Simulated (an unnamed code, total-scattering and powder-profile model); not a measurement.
# The PDF of CoAgS2

Space group P6_3/mmc (no. 194), a = 3.3735 Å, c = 14.1525 Å.

| site | atom | x | y | z |
| --- | --- | --- | --- | --- |
| 2c | Ag | 1/3 | 2/3 | 1/4 |
| 2a | Co | 0 | 0 | 0 |
| 4f | S | 1/3 | 2/3 | 0.0801 |

The structure is made up (other elements in a known structure type) and was relaxed with DFT (PBE) in that symmetry; it need not be stable.

G(r) = 4πr[ρ(r) − ρ₀] is calculated in real space: each pair gives a Gaussian of variance (Ui + Uj)(1 − δ₂/r² + Qbroad²r²) and weight bi bj/⟨b⟩², damped by exp(−(Qdamp r)²/2) and cut at Qmax. Settings: X-ray weights (bi = Z), Uiso Ag 0.0069, Co 0.0076, S 0.0091 Å², Qmax 27 Å⁻¹, Qdamp 0.06 Å⁻¹, Qbroad 0.01 Å⁻¹, δ₂ 1 Å², r up to 20.0 Å.

Q: Where are the maxima of G(r), and which pairs make the first ones?

| maximum (Å) | G (Å⁻²) | heaviest pairs near it |
| --- | --- | --- |
| 2.29 | 1.9 | Co–S 2.253 Å, 6 per Co on average; Ag–S 2.405 Å, 2 per Ag on average |
| 3.37 | 5.0 | Ag–Ag 3.373 Å, 6 per Ag on average; Co–Co 3.373 Å, 6 per Co on average; S–S 3.373 Å, 6 per S on average |
| 4.08 | 7.0 | Ag–S 4.143 Å, 12 per Ag on average; Ag–Co 4.039 Å, 6 per Ag on average; Co–S 4.057 Å, 6 per Co on average |

Weights bi bj/⟨b⟩² an atom pair: Ag–Ag 3.15, Ag–Co 1.81, Ag–S 1.07, Co–Co 1.04, Co–S 0.62, S–S 0.36.

Further pairs under 3.3 Å, not among the heaviest above: S–S 2.988 Å, 3 per S.

Maxima of clear prominence from the shortest distance on, r in Å (G in Å⁻²): 2.29 (1.9), 3.37 (5.0), 4.08 (7.0), 5.24 (2.4), 5.86 (0.9), 6.26 (5.3), 7.11 (1.9), 7.88 (2.6), 9.18 (4.6), 9.79 (-0.1), 10.37 (0.3), 10.87 (2.0), 11.36 (0.8), 11.82 (2.7), 12.35 (2.5), 12.75 (-0.2), 13.16 (-0.9), 13.62 (2.0), 14.06 (-0.1), 14.70 (2.9), 15.35 (2.5), 16.76 (3.1), 17.42 (1.3), 18.79 (3.3), 19.50 (-0.3).

r (Å), G (Å⁻²) and a bar:
```
     0.90      -0.65 #######
     1.10      -0.80 #######
     1.20      -0.86 #######
     1.40      -1.00 ######
     1.50      -1.07 ######
     1.70      -1.21 ######
     1.80      -1.30 #####
     2.00      -1.18 ######
     2.20       1.25 #############
     2.30       1.94 ###############
     2.50      -0.42 ########
     2.60      -1.44 #####
     2.80      -1.79 ####
     3.00      -1.52 #####
     3.10      -1.35 #####
     3.30       3.74 ####################
     3.40       4.78 ########################
     3.60      -1.46 #####
     3.70      -2.35 ##
     3.90       0.81 ############
     4.10       6.94 ##############################
     4.20       3.91 #####################
     4.40      -2.19 ###
     4.50      -2.69 #
     4.70      -3.03 
     4.80      -2.96 
     5.00      -1.20 ######
     5.20       2.10 ################
     5.30       1.89 ###############
     5.50      -2.44 ##
     5.60      -2.58 ##
     5.80       0.60 ###########
     6.00       0.06 #########
     6.10       1.48 ##############
     6.30       4.87 ########################
     6.40       1.19 #############
     6.60      -2.42 ##
     6.70      -0.97 ######
     6.90       0.30 ##########
     7.10       1.84 ###############
     7.20       1.40 #############
     7.40      -1.55 #####
     7.50      -3.10 
     7.70      -1.60 ####
     7.90       2.52 #################
     8.00       0.54 ###########
     8.20      -2.84 #
     8.30      -2.62 #
     8.50       0.24 ##########
     8.60       0.57 ###########
     8.80       1.78 ###############
     9.00       2.18 ################
     9.10       3.58 ####################
     9.30       1.84 ###############
     9.40      -2.32 ##
     9.60      -2.23 ###
     9.70      -0.49 ########
     9.90      -0.20 #########
    10.10      -0.60 #######
    10.20      -0.76 #######
    10.40       0.20 ##########
    10.50      -1.08 ######
    10.70      -1.03 ######
    10.90       1.88 ###############
    11.00       0.47 ###########
    11.20      -1.26 ######
    11.30       0.32 ##########
    11.50      -1.37 #####
    11.60      -1.92 ####
    11.80       2.60 #################
```

The run (unnamed code, cell relaxation, PBE, spin-polarised, CoAgS2, 8 atoms, k-mesh 9×9×2, cutoff 420 eV) took 19 s on 4 threads of AMD EPYC 9B45 (Zen 5), shared host.

[Logs are printed without paths, hosts, clocks, repeated set-up lines and the standing remarks that a program may print on its own settings, such as how far it seeks lower states.]

[A formula made up here can match a known compound.]
